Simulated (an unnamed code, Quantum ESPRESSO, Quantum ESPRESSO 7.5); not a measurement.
# Al2SeTe, 1 layer: simulated STM images

Aim: filled- and empty-state images of Al2SeTe, 1 layer in the Tersoff-Hamann picture.

Main program and level: Quantum ESPRESSO 7.5; plane-wave DFT, LDA, GBRV ultrasoft pseudopotentials (geometry and cross-check by the unnamed code with PAW datasets; geometry under PBE).

### Step 1. Starting point

The cell holds 4 atoms: 1 Te, 2 Al and 1 Se. Its edges and angles: a = 3.947 Å, b = 3.947 Å, c = 20.586 Å, α = 90.0°, β = 90.0°, γ = 120.0°. It derives from Al2SeTe. Vacuum lies along c.

### Step 2. Geometry from the unnamed code

The geometry comes first, from a plane-wave PAW code, so that the later runs on this slab share one structure.

input.yaml reads:

```yaml
crystal:
  lattice:
    - [3.9468, 0.0, 0.0]
    - [-1.9734, 3.4180290637, 0.0]
    - [0.0, 0.0, 20.58551648]
  atoms:
    - { symbol: Te, position: [0.3333333333, 0.6666666667, 0.3886227488] }
    - { symbol: Al, position: [0.0, 0.0, 0.4514365477] }
    - { symbol: Al, position: [0.0, 0.0, 0.5689949292] }
    - { symbol: Se, position: [0.3333333333, 0.6666666667, 0.6113772512] }
kpoints:
  mp_grid: { grid: [12, 12, 1] }
hamiltonian:
  xc: pbe
scf:
  occupations: { method: fermi_dirac, width: 0.05 }
  convergence: { dr2_threshold: 1.0e-08 }
relax:
  f_tol: 0.02
output:
  write_potential: true
  write_density: true
  volumetric_format: npy
```

On the command line:

```console
> dft run input.yaml --threads 4 --pin off --max-ram 8192MiB --backend cpu --events-out ev --progress --plain --runs-dir out
```

Numbers of over 12 decimals in the logs are rounded to 6 here.

Output:

```text
Engine: dft, aarch64-unknown-linux-gnu
Pseudopotentials: kind: paw
Pseudopotential: Te, paw, valence charge 16, recommended cutoff 420 eV (normal), Te.paw
Pseudopotential: Al, paw, valence charge 3, recommended cutoff 420 eV (normal), Al.paw
Pseudopotential: Se, paw, valence charge 16, recommended cutoff 420 eV (normal), Se.paw
Functional definition: PBE
  parameter kappa = 0.804
  parameter beta = 0.066725
  exchange = pbe_x(kappa = kappa, mu = beta*pi^2/3)
  correlation = pbe_c(beta = beta)
Crystal: 4 atoms, lattice volume = 277.704 Å³
Basis set: ecut = 420 eV, 5481 PW (Γ), exchange–correlation on 54×54×288 points (8 copies of the dense FFT grid, shifted against one another)
Bands: 23, of which v1, the nominal top of the filled ones, is band 19 counted from 1 (18 counted from 0)
Symmetry: 6 space group operations
Space group: P3m1 (ITA 156), of the structure as read, at distance tolerance 6.5e-5 Å
k-points: 19 of 144 (time reversal used)
Non-local potential: Te, projectors of the file, l = 0: 2, l = 1: 2, l = 2: 2, l = 3: 2
Non-local potential: Al, projectors of the file, l = 0: 2, l = 1: 2, l = 2: 1
Non-local potential: Se, projectors of the file, l = 0: 2, l = 1: 2, l = 2: 3, l = 3: 1
PAW form: soft (Blöchl's): semilocal exchange-correlation on the pseudo side does not see the compensation charge
PAW one-centre angular grid: Te, 590 points (default); XC on 64 Gauss nodes
PAW one-centre angular grid: Al, 110 points (default); XC on 64 Gauss nodes
PAW one-centre angular grid: Se, 590 points (default); XC on 64 Gauss nodes
Initial density: superposition of atomic densities (neutral atoms: chi_scale 0, normalization atom), corrected by the library's trained network
Initial wavefunctions: pseudopotential atomic-orbital guess
Functional: x = pbe(κ = 0.804, μ = 0.219515), c = pbe(β = 0.066725)
SCF iter   1: F=—  HF=-13525.872445 eV  |F-HF|=—  |Δ(HF+E_count)|=         —  Δρ=1.27e-3  dr2=2.99e-2  ethr=1.77e-3  ⟨swp⟩=8.5  Hψ=2488  notcnv=0
preconditioner: auto → Resta (q_TF=auto, 1.959 Å⁻¹)  ε∞=2.3  [insulator: Δε(μ)=1.437 eV  Ē_g=8.428 eV  σ=0.050 eV  W_gap=1.00  n_scr=42 (ndim 8)  ℏωp=9.5 eV  f_vac=0.593  D(μ)=0.00/eV (n_scr^D=0)  ε∞_Penn≈2.3  vacuum switching on, ρ_ref=5.2e-3 e/Å³]
SCF iter   2: F=—  HF=-13525.869373 eV  |F-HF|=—  |Δ(HF+E_count)|=   3.07e-3  Δρ=7.66e-4  dr2=3.83e-3  ethr=7.87e-5  ⟨swp⟩=2.9  Hψ=782  notcnv=0
SCF iter   3: F=—  HF=-13525.869304 eV  |F-HF|=—  |Δ(HF+E_count)|=   6.90e-5  Δρ=3.41e-4  dr2=6.62e-4  ethr=1.01e-5  ⟨swp⟩=2.0  Hψ=551  notcnv=0
SCF iter   4: F=—  HF=-13525.869583 eV  |F-HF|=—  |Δ(HF+E_count)|=   2.80e-4  Δρ=1.61e-4  dr2=1.49e-4  ethr=1.74e-6  ⟨swp⟩=2.0  Hψ=571  notcnv=0
SCF iter   5: F=—  HF=-13525.869676 eV  |F-HF|=—  |Δ(HF+E_count)|=   9.23e-5  Δρ=4.81e-5  dr2=1.04e-5  ethr=3.91e-7  ⟨swp⟩=2.0  Hψ=587  notcnv=0
SCF iter   6: F=—  HF=-13525.869548 eV  |F-HF|=—  |Δ(HF+E_count)|=   1.28e-4  Δρ=1.39e-5  dr2=9.80e-7  ethr=2.74e-8  ⟨swp⟩=3.0  Hψ=838  notcnv=0
SCF iter   7: F=—  HF=-13525.869577 eV  |F-HF|=—  |Δ(HF+E_count)|=   2.96e-5  Δρ=4.50e-6  dr2=7.45e-8  ethr=2.58e-9  ⟨swp⟩=2.0  Hψ=772  notcnv=0
SCF iter   8: F=-13525.869577 eV  HF=-13525.869577 eV  |F-HF|=3.85e-9  |Δ(HF+E_count)|=   1.54e-7  Δρ=1.29e-6  dr2=6.15e-9  ethr=2.63e-11  ⟨swp⟩=9.9  Hψ=2843  notcnv=0
SCF 1 converged in 8 iterations: F = -13525.869577 eV  dr2 = 6.15e-9
  greatest PAW one-centre occupation: 1.000 electrons in one spin orbital (limit 2), on the Se atom at site 3 (counted from 0), in its partial waves of l = 2
relax step   1: F+E_penalty+E_count = -13525.86957744 eV  Δ(F+E_penalty+E_count) = +0.000e0 eV  max|allowed force component| = 1.232e0 eV/Å  Δτ_max = 0.0000 Å  (8 SCF iters, accepted)
Initial density: handed on by an earlier stage of this run
Initial wavefunctions: those handed on with the density
iter 1 solved again at ethr=2.72e-4 eV; its pass at ethr=3.10e-3 eV (dr2=1.03e-1 eV) is discarded
SCF iter   1: F=—  HF=-13526.117149 eV  |F-HF|=—  |Δ(HF+E_count)|=         —  Δρ=4.37e-3  dr2=1.04e-1  ethr=2.72e-4  ⟨swp⟩=1.4  Hψ=2263  notcnv=0
preconditioner: auto → Resta (q_TF=auto, 1.959 Å⁻¹)  ε∞=2.3  [insulator: Δε(μ)=1.547 eV  Ē_g=8.248 eV  σ=0.050 eV  W_gap=1.00  n_scr=42 (ndim 8)  ℏωp=9.5 eV  f_vac=0.577  D(μ)=0.00/eV (n_scr^D=0)  ε∞_Penn≈2.3  vacuum switching on, ρ_ref=4.9e-3 e/Å³]
SCF iter   2: F=—  HF=-13526.098144 eV  |F-HF|=—  |Δ(HF+E_count)|=   1.90e-2  Δρ=2.05e-3  dr2=1.35e-2  ethr=2.72e-4  ⟨swp⟩=3.2  Hψ=713  notcnv=0
SCF iter   3: F=—  HF=-13526.096362 eV  |F-HF|=—  |Δ(HF+E_count)|=   1.78e-3  Δρ=1.07e-3  dr2=3.49e-3  ethr=3.55e-5  ⟨swp⟩=2.1  Hψ=646  notcnv=0
SCF iter   4: F=—  HF=-13526.096377 eV  |F-HF|=—  |Δ(HF+E_count)|=   1.48e-5  Δρ=2.70e-4  dr2=1.24e-3  ethr=9.18e-6  ⟨swp⟩=2.1  Hψ=594  notcnv=0
SCF iter   5: F=—  HF=-13526.096227 eV  |F-HF|=—  |Δ(HF+E_count)|=   1.51e-4  Δρ=1.18e-4  dr2=7.80e-5  ethr=3.28e-6  ⟨swp⟩=1.4  Hψ=552  notcnv=0
SCF iter   6: F=—  HF=-13526.096181 eV  |F-HF|=—  |Δ(HF+E_count)|=   4.52e-5  Δρ=3.57e-5  dr2=5.05e-6  ethr=2.05e-7  ⟨swp⟩=2.2  Hψ=620  notcnv=0
SCF iter   7: F=—  HF=-13526.096213 eV  |F-HF|=—  |Δ(HF+E_count)|=   3.20e-5  Δρ=1.12e-5  dr2=4.17e-7  ethr=1.33e-8  ⟨swp⟩=2.0  Hψ=798  notcnv=0
SCF iter   8: F=—  HF=-13526.096214 eV  |F-HF|=—  |Δ(HF+E_count)|=   6.18e-7  Δρ=3.52e-6  dr2=3.75e-8  ethr=1.10e-9  ⟨swp⟩=2.0  Hψ=777  notcnv=0
SCF iter   9: F=-13526.096214 eV  HF=-13526.096214 eV  |F-HF|=1.52e-9  |Δ(HF+E_count)|=   3.89e-8  Δρ=6.62e-7  dr2=1.58e-9  ethr=2.63e-11  ⟨swp⟩=9.0  Hψ=2771  notcnv=0
SCF 2 converged in 9 iterations: F = -13526.096214 eV  dr2 = 1.58e-9
relax step   2: F+E_penalty+E_count = -13526.09621404 eV  Δ(F+E_penalty+E_count) = -2.266e-1 eV  max|allowed force component| = 4.439e-1 eV/Å  Δτ_max = 0.1967 Å  (9 SCF iters, accepted)
SCF iter   1: F=—  HF=-13526.115135 eV  |F-HF|=—  |Δ(HF+E_count)|=         —  Δρ=1.45e-3  dr2=1.33e-2  ethr=3.05e-4  ⟨swp⟩=4.8  Hψ=1236  notcnv=0
preconditioner: auto → Resta (q_TF=auto, 1.959 Å⁻¹)  ε∞=2.3  [insulator: Δε(μ)=1.677 eV  Ē_g=8.179 eV  σ=0.050 eV  W_gap=1.00  n_scr=42 (ndim 8)  ℏωp=9.5 eV  f_vac=0.574  D(μ)=0.00/eV (n_scr^D=0)  ε∞_Penn≈2.3  vacuum switching on, ρ_ref=4.9e-3 e/Å³]
SCF iter   2: F=—  HF=-13526.112920 eV  |F-HF|=—  |Δ(HF+E_count)|=   2.22e-3  Δρ=7.64e-4  dr2=1.58e-3  ethr=3.49e-5  ⟨swp⟩=1.9  Hψ=672  notcnv=0
SCF iter   3: F=—  HF=-13526.112726 eV  |F-HF|=—  |Δ(HF+E_count)|=   1.95e-4  Δρ=3.64e-4  dr2=3.85e-4  ethr=4.17e-6  ⟨swp⟩=2.0  Hψ=568  notcnv=0
SCF iter   4: F=—  HF=-13526.112723 eV  |F-HF|=—  |Δ(HF+E_count)|=   2.16e-6  Δρ=5.81e-5  dr2=1.74e-5  ethr=1.01e-6  ⟨swp⟩=2.9  Hψ=788  notcnv=0
SCF iter   5: F=—  HF=-13526.112659 eV  |F-HF|=—  |Δ(HF+E_count)|=   6.46e-5  Δρ=2.18e-5  dr2=2.17e-6  ethr=4.58e-8  ⟨swp⟩=2.0  Hψ=795  notcnv=0
SCF iter   6: F=—  HF=-13526.112691 eV  |F-HF|=—  |Δ(HF+E_count)|=   3.22e-5  Δρ=8.25e-6  dr2=1.24e-6  ethr=5.70e-9  ⟨swp⟩=2.0  Hψ=570  notcnv=0
SCF iter   7: F=—  HF=-13526.112691 eV  |F-HF|=—  |Δ(HF+E_count)|=   5.23e-8  Δρ=4.01e-6  dr2=9.71e-8  ethr=3.27e-9  ⟨swp⟩=2.0  Hψ=509  notcnv=0
SCF iter   8: F=-13526.112691 eV  HF=-13526.112691 eV  |F-HF|=7.43e-9  |Δ(HF+E_count)|=   7.46e-8  Δρ=1.32e-6  dr2=5.41e-9  ethr=2.63e-11  ⟨swp⟩=7.3  Hψ=2880  notcnv=0
SCF 3 converged in 8 iterations: F = -13526.112691 eV  dr2 = 5.41e-9
relax step   3: F+E_penalty+E_count = -13526.11269105 eV  Δ(F+E_penalty+E_count) = -1.648e-2 eV  max|allowed force component| = 9.652e-2 eV/Å  Δτ_max = 0.0647 Å  (8 SCF iters, accepted)
SCF iter   1: F=—  HF=-13526.113596 eV  |F-HF|=—  |Δ(HF+E_count)|=         —  Δρ=1.90e-4  dr2=7.51e-4  ethr=6.07e-6  ⟨swp⟩=2.1  Hψ=990  notcnv=0
preconditioner: auto → Resta (q_TF=auto, 1.959 Å⁻¹)  ε∞=2.3  [insulator: Δε(μ)=1.711 eV  Ē_g=8.168 eV  σ=0.050 eV  W_gap=1.00  n_scr=42 (ndim 8)  ℏωp=9.5 eV  f_vac=0.575  D(μ)=0.00/eV (n_scr^D=0)  ε∞_Penn≈2.3  vacuum switching on, ρ_ref=4.8e-3 e/Å³]
SCF iter   2: F=—  HF=-13526.113455 eV  |F-HF|=—  |Δ(HF+E_count)|=   1.42e-4  Δρ=1.46e-4  dr2=1.09e-4  ethr=1.98e-6  ⟨swp⟩=1.0  Hψ=589  notcnv=0
SCF iter   3: F=—  HF=-13526.113435 eV  |F-HF|=—  |Δ(HF+E_count)|=   1.93e-5  Δρ=6.74e-5  dr2=2.57e-5  ethr=2.88e-7  ⟨swp⟩=2.0  Hψ=528  notcnv=0
SCF iter   4: F=—  HF=-13526.113382 eV  |F-HF|=—  |Δ(HF+E_count)|=   5.31e-5  Δρ=2.76e-5  dr2=6.29e-6  ethr=6.77e-8  ⟨swp⟩=2.6  Hψ=674  notcnv=0
SCF iter   5: F=—  HF=-13526.113411 eV  |F-HF|=—  |Δ(HF+E_count)|=   2.87e-5  Δρ=7.60e-6  dr2=2.45e-7  ethr=1.65e-8  ⟨swp⟩=2.1  Hψ=548  notcnv=0
SCF iter   6: F=—  HF=-13526.113411 eV  |F-HF|=—  |Δ(HF+E_count)|=   8.24e-8  Δρ=2.32e-6  dr2=2.17e-8  ethr=6.45e-10  ⟨swp⟩=2.1  Hψ=625  notcnv=0
SCF iter   7: F=-13526.113411 eV  HF=-13526.113411 eV  |F-HF|=1.68e-9  |Δ(HF+E_count)|=   2.31e-8  Δρ=6.00e-7  dr2=1.20e-9  ethr=2.63e-11  ⟨swp⟩=8.9  Hψ=2674  notcnv=0
SCF 4 converged in 7 iterations: F = -13526.113411 eV  dr2 = 1.20e-9
relax step   4: F+E_penalty+E_count = -13526.11341094 eV  Δ(F+E_penalty+E_count) = -7.199e-4 eV  max|allowed force component| = 8.419e-3 eV/Å  Δτ_max = 0.0076 Å  (7 SCF iters, accepted)
NSCF: frozen V_eff on 19 k-points
the band table was solved once a step of the walk had ended and its energy, with any forces and stress, was formed, with the checks that follow a solve (2424 applications of the Hamiltonian). They found nothing against the state; the energy, forces and stress were not computed again (output.eigenvalues in the input reference)
WARN: The output density's exchange-correlation potential varies sharply where the density is thin. Do not read a vacuum level from v_tot or v_xc, or from such a field of the output density. On a cell that repeats whose density bears no net charge and no dipole along the vacuum's axis use v_es (v_loc + v_h of the components); under efield.dipole_correction with no amplitude use v_es + v_field, which holds any externa [...]
SCF converged after 7 iterations
Free energy (F): -13526.113411 eV
Harris-Foulkes:  -13526.113411 eV  (|F-HF|=1.68e-9)
Internal energy: -13526.113411 eV  (E = F + TS)
E sigma→0 (E₀):  -13526.113411 eV
Fermi energy:    -0.177183 eV
--- Per-component energies (eV) ---
  E_band       = -953.593859
  E_kinetic    = 341.991414
  E_local      = -16461.072271  (includes V_loc(G=0)·N_el)
  E_nonlocal   = -884.839243
  E_hartree    = 8238.510040
  E_xc         = -306.249092
  E_vxc        = -257.866464  (∫ρ·V_xc dr)
  E_paw        = -7508.613447  (= ΣΔE_a)
  E_vpaw       = -168.826319  (= ΣTr[D̂ρ^β])
  E_aug_tail   = -0.000782  (compensation charges beyond the density's cutoff)
  E_ewald      = 3054.159970
  E_smearing   = -0.000000  (= −TS)
  E_closure    = 0.000000  (closes the sum)
  Σ components = -13526.113411   (vs F -13526.113411, Δ=0.00e0)
--- Forces (eV/Å), atoms counted from 1 ---
  atom   1  Te     0.00000000    -0.00000000     0.00841623
  atom   2  Al     0.00000000    -0.00000000    -0.00401618
  atom   3  Al     0.00000000    -0.00000000    -0.00797624
  atom   4  Se     0.00000000     0.00000000     0.00356337
  max |Σ_I F_I| component: 1.28e-5 eV/Å
--- Band table (eV; the first three rows and the last of 19) ---
  k-point 0: bands = [... 15 lower, -2.5328, -1.3515, -1.0017, -1.0017, 0.8812, 2.4752, 3.0964, 3.0964]
  k-point 1: bands = [... 15 lower, -2.6125, -1.6099, -1.2405, -1.1310, 1.2664, 2.6659, 3.0420, 3.2313]
  k-point 2: bands = [... 15 lower, -2.8133, -2.6320, -1.4394, -1.2145, 1.7171, 2.2424, 3.3819, 3.4970]
  k-point 18: bands = [... 15 lower, -4.3979, -3.2118, -2.4151, -2.3543, 0.8269, 2.4097, 2.9426, 3.7788]
--- Relaxed structure (4 steps of the walk, 4 accepted, 0 SCFs on fresh bases) ---
  F+E_penalty+E_count = -13526.11341094 eV   max|allowed force component| = 8.419e-3 eV/Å
  atoms:
    - { symbol: Te, position: [0.333333, 0.666667, 0.379779] }
    - { symbol: Al, position: [-3.786379439822005e-18, -3.700743415524894e-17, 0.445774] }
    - { symbol: Al, position: [1.3761875816207165e-18, -3.700743415524894e-17, 0.571053] }
    - { symbol: Se, position: [0.333333, 0.666667, 0.623826] }
```

Run time: 10 s. Hardware: 4 threads of Arm Neoverse V2, shared host; peak memory 0.53 GiB.

The steps of the relaxation:

```csv
step,energy less that of the first step (eV),largest force component (eV/Å)
1,0.0000,1.2319
2,-0.2266,0.4439
3,-0.2431,0.0965
4,-0.2438,0.0084
```

Forces are held to the 6 operations that the run works with; a distortion that breaks them can't arise in this run.

The atoms that moved most (Å):

```
atom     dx     dy      dz  length
 Se4  0.000  0.000   0.256   0.256
 Te1  0.000  0.000  -0.182   0.182
 Al2  0.000  0.000  -0.117   0.117
 Al3  0.000  0.000   0.042   0.042
```

The relaxation lowers the energy by 61 meV an atom.

Numbers from this step:

- free energy: -13526.1134 eV
- Fermi energy: -0.1772 eV
- gap by band count: 1.680 eV
- symmetry operations: 6

[end of part 1 of 4]

[Logs are printed without paths, hosts, clocks, repeated set-up lines and the standing remarks that a program may print on its own settings, such as how far it seeks lower states.]

[Hosts, paths, dates, database ids (printed as entryN), source tags and the programs' standing remarks are cut or masked in the printed files.]

[Maps of the electrostatic potential energy from the unnamed code leave out the sawtooth potential of an applied field or a dipole correction, so their vacuum need not be flat; planar profiles and work functions include it.]
